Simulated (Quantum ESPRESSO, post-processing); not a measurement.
# HfO2, fluorite type, strained in the (001) plane, stepped through biaxial strain in the plane, part 2 of 2

What law, if any, do the results for HfO2, fluorite type, strained in the (001) plane follow against biaxial strain in the plane?

Quantum ESPRESSO 7.5; plane-wave DFT, PBE, JTH PAW pseudopotentials.

So far. Step 6 (Variable-cell relaxation, -3 %):  The last row is no step: it is a fresh SCF in the final cell with a new plane-wave basis, -3 meV from the row before. Step 9 (Relaxing cell and ions, 3 %):  The last row is no step: it is a fresh SCF in the final cell with a new plane-wave basis, +2 meV from the row before.

## Step 12: Variable-cell relaxation, 4 %

The input, m8.relax.in:

```
&control
  prefix = 'm8.relax'
  outdir = './out'
  pseudo_dir = './pseudo'
  nstep = 40
  forc_conv_thr = 0.001
  calculation = 'vc-relax'
/
&system
  ibrav = 0
  nat = 6
  ntyp = 2
  ecutwfc = 56
  ecutrho = 448
  occupations = 'fixed'
/
&electrons
  conv_thr = 1e-10
  mixing_beta = 0.6
  electron_maxstep = 120
/
&ions
/
&cell
  cell_dofree = 'z'
  press_conv_thr = 0.3
/
ATOMIC_SPECIES
  Hf  178.4900  Hf.GGA_PBE-JTH.UPF
  O   15.9990  O.GGA_PBE-JTH.UPF
CELL_PARAMETERS angstrom
  3.72605673544000 0.00000000000000 0.00000000000000
  0.00000000000000 3.72605673544000 0.00000000000000
  0.00000000000000 0.00000000000000 5.06677199900000
ATOMIC_POSITIONS crystal
  Hf  0.000000000000 0.000000000000 0.000000000000
  O   0.500000000000 0.000000000000 0.250000100900
  O   0.000000000000 0.500000000000 0.250000100900
  Hf  0.500000000000 0.500000000000 0.500000000000
  O   0.500000000000 0.000000000000 0.749999899100
  O   0.000000000000 0.500000000000 0.749999899100
K_POINTS automatic
  8 8 6 0 0 0
```

On the command line:

```
OMP_NUM_THREADS=1 mpirun -n 4 pw.x -nk 4 -in m8.relax.in > m8.relax.out
```

It took 3.4 min on 4 MPI ranks of Arm Neoverse V1, shared host; peak memory 0.66 GiB; 13 min of CPU time.

Step by step:

| step | energy less that of the first step (eV) | largest force (eV/Å) | volume (Å³) |
| --- | --- | --- | --- |
| 1 | 0.0000 | 0.0000 | 70.34 |
| 2 | -0.0133 | 0.0000 | 69.69 |
| 3 | -0.0137 | 0.0000 | 69.55 |
| 4 | -0.0137 | 0.0000 | 69.55 |
| 5 | -0.0108 | 0.0000 | 69.55 |

| conventional cell, symmetrised | before | after | change |
| --- | --- | --- | --- |
| a (Å) | 3.726 | 3.726 | -0.0 % |
| b (Å) | 3.726 | 3.726 | -0.0 % |
| c (Å) | 5.067 | 5.010 | -1.1 % |
| volume (Å³/atom) | 11.72 | 11.59 | -1.1 % |

Final coordinates:

```xyz
6
Lattice="3.7261 0.0000 0.0000 0.0000 3.7261 0.0000 0.0000 0.0000 5.0098" Properties=species:S:1:pos:R:3 pbc="T T T"
Hf    0.0000    0.0000    0.0000
O     1.8630    0.0000    1.2524
O     0.0000    1.8630    1.2524
Hf    1.8630    1.8630    2.5049
O     1.8630    0.0000    3.7573
O     0.0000    1.8630    3.7573
```

 The last row is no step: it is a fresh SCF in the final cell with a new plane-wave basis, +3 meV from the row before.

This step gave:

| Property | Result |
| --- | --- |
| free energy | -21225.1789 eV |
| valence top, on the run's zero | 12.01 eV |

## Step 13: Ground state, 4 %

The input, m8.scf.in:

```
&control
  prefix = 'm8.scf'
  outdir = './out'
  pseudo_dir = './pseudo'
  calculation = 'scf'
  tprnfor = .true.
/
&system
  ibrav = 0
  nat = 6
  ntyp = 2
  ecutwfc = 45
  ecutrho = 360
  occupations = 'fixed'
  nbnd = 28
/
&electrons
  conv_thr = 1e-09
  mixing_beta = 0.6
  electron_maxstep = 120
/
ATOMIC_SPECIES
  Hf  178.4900  Hf.GGA_PBE-JTH.UPF
  O   15.9990  O.GGA_PBE-JTH.UPF
CELL_PARAMETERS angstrom
  3.72605673500000 0.00000000000000 0.00000000000000
  0.00000000000000 3.72605673500000 0.00000000000000
  0.00000000000000 0.00000000000000 5.00975236100000
ATOMIC_POSITIONS crystal
  Hf  0.000000000000 0.000000000000 0.000000000000
  O   0.500000000000 0.000000000000 0.250000009400
  O   0.000000000000 0.500000000000 0.250000009400
  Hf  0.500000000000 0.500000000000 0.500000000000
  O   0.500000000000 0.000000000000 0.749999990600
  O   0.000000000000 0.500000000000 0.749999990600
K_POINTS automatic
  8 8 6 0 0 0
```

On the command line:

```
OMP_NUM_THREADS=1 mpirun -n 4 pw.x -nk 4 -in m8.scf.in > m8.scf.out
```

Run time: 36 s. Hardware: 4 MPI ranks; peak memory 0.43 GiB.

Read from the output:

| Item | Value |
| --- | --- |
| free energy | -21225.1060 eV |
| conduction bottom, on the run's zero | 15.12 eV |
| gap by band count | 3.110 eV |

## Step 14: Complex bands with pwcond.x, 4 %

The input, m8.cbs.in:

```
&inputcond
  outdir = './out'
  prefixl = 'm8.scf'
  band_file = 'm8.cbs'
  ikind = 0
  ewind = 4.0
  epsproj = 1e-05
  nz1 = 7
  energy0 = 6.0
  denergy = -0.15
/
3
  0.00000000 0.00000000 1.00000000
  0.50000000 0.00000000 1.00000000
  0.50000000 0.50000000 1.00000000
48
```

On the command line:

```
OMP_NUM_THREADS=1 mpirun -n 4 pwcond.x -in m8.cbs.in > m8.cbs.out
```

Wall time 3 min (4 MPI ranks); peak memory 0.3 GiB; 12 min of CPU time.

K across = (0, 0) in the cell's reciprocal vectors; values within 0.0025 1/Å of each other count once, columns are sorted by size at each energy, a dash where no further value was kept. The Im kz of the slowest decaying states by energy, zero at the highest filled level of the SCF mesh:

| energy (eV) | decay 1 (Å⁻¹) | decay 2 (Å⁻¹) | decay 3 (Å⁻¹) |
| --- | --- | --- | --- |
| -1.05 | 0.213 | 0.892 | 0.99 |
| -0.75 | 0.431 | 0.867 | 0.961 |
| -0.45 | 0.055 | 0.524 | 0.84 |
| 0.00 | 0.017 | 0.165 | 0.609 |
| 0.30 | 0.148 | 0.202 | 0.648 |
| 0.60 | 0.203 | 0.229 | 0.678 |
| 0.90 | 0.242 | 0.249 | 0.699 |
| 1.35 | 0.27 | 0.283 | 0.64 |
| 1.65 | 0.278 | 0.303 | 0.595 |
| 1.95 | 0.282 | 0.319 | 0.545 |
| 2.25 | 0.282 | 0.331 | 0.485 |
| 2.70 | 0.269 | 0.343 | 0.368 |
| 3.00 | 0.227 | 0.242 | 0.245 |
| 3.30 | 0.157 | 0.347 | 0.358 |
| 3.60 | 0.312 | 0.345 | 0.77 |
| 4.05 | 0.122 | 0.264 | 0.335 |
| 4.35 | 0.229 | 0.247 | 0.324 |
| 4.65 | 0.182 | 0.303 | 0.308 |
| 4.95 | 0.105 | 0.198 | 0.287 |
| 5.40 | 0.24 | 0.365 | 0.381 |
| 5.70 | 0.192 | 0.375 | 0.45 |
| 6.00 | 0.111 | 0.382 | 0.502 |

## Step 15: The series side by side

The series in one table, energies over the lowest:

| biaxial strain in the plane | energy (eV) | gap on the mesh (eV) | peak of the slowest decay at Γ (1/Å) | energy of that peak over the valence top (eV) | peak of the slowest decay at (1/2, 0) (1/Å) | peak of the slowest decay at (1/2, 1/2) (1/Å) |
| --- | --- | --- | --- | --- | --- | --- |
| -4 % | 0.4587 | 3.308 | 0.264 | 1.05 | - | - |
| -3 % | 0.2567 | 3.504 | 0.268 | 1.35 | - | 0.49 |
| -2 % | 0.1152 | 3.669 | 0.271 | 1.5 | 0.501 | - |
| -1 % | 0.0307 | 3.79 | 0.274 | 1.8 | 0.505 | - |
| 0 % | 0.0000 | 3.805 | 0.277 | 1.95 | 0.508 | 0.499 |
| 1 % | 0.0202 | 3.659 | 0.279 | 1.95 | 0.508 | 0.5 |
| 2 % | 0.0883 | 3.492 | 0.28 | 1.95 | 0.505 | 0.501 |
| 3 % | 0.2013 | 3.299 | 0.282 | 2.1 | 0.497 | - |
| 4 % | 0.3568 | 3.11 | 0.283 | 2.1 | 0.487 | 0.499 |

## Step 16: The arithmetic

Within ±2 % E = 254.4 eV × ε². With E = V M ε² for equal strain along both axes, M = 254.4/65.04 Å³ × 160.2 = 627 GPa.

## Step 17: Outcome

| Quantity | Value |
| --- | --- |
| gap on the mesh, at -4 % and at 4 % | 3.31, 3.11 eV |
| peak of the slowest decay at Γ, at -4 % and at 4 % | 0.26, 0.28 1/Å |
| energy of that peak over the valence top, at -4 % and at 4 % | 1.05, 2.10 eV |
| peak of the slowest decay at (1/2, 0), at -2 % and at 4 % | 0.50, 0.49 1/Å |
| biaxial modulus, with c free | 627 GPa |

**Reading.** The series holds 9 members (PBE, JTH PAW). From -4 % to 4 % the gap on the mesh goes from 3.31 to 3.11 eV by way of 3.80 at 0 %. Strain of either sign splits the degenerate band edges, which is one way to get a peak at zero. From -4 % to 4 % the peak of the slowest decay at Γ rises from 0.26 to 0.28 1/Å. From -4 % to 4 % the energy of that peak over the valence top rises from 1.05 to 2.10 eV. From -2 % to 4 % the peak of the slowest decay at (1/2, 0) goes from 0.50 to 0.49 1/Å by way of 0.51 at 0 %. Atoms keep their symmetric sites, so polar or tilted distortions are left out; semilocal gaps and decay constants are too small; no spin-orbit coupling; three points across.

[Logs are printed without paths, hosts, clocks, repeated set-up lines and the standing remarks that a program may print on its own settings, such as how far it seeks lower states.]

[Hosts, paths, dates, database ids (printed as entryN), source tags and the programs' standing remarks are cut or masked in the printed files.]

[Maps of the electrostatic potential energy from the unnamed code leave out the sawtooth potential of an applied field or a dipole correction, so their vacuum need not be flat; planar profiles and work functions include it.]
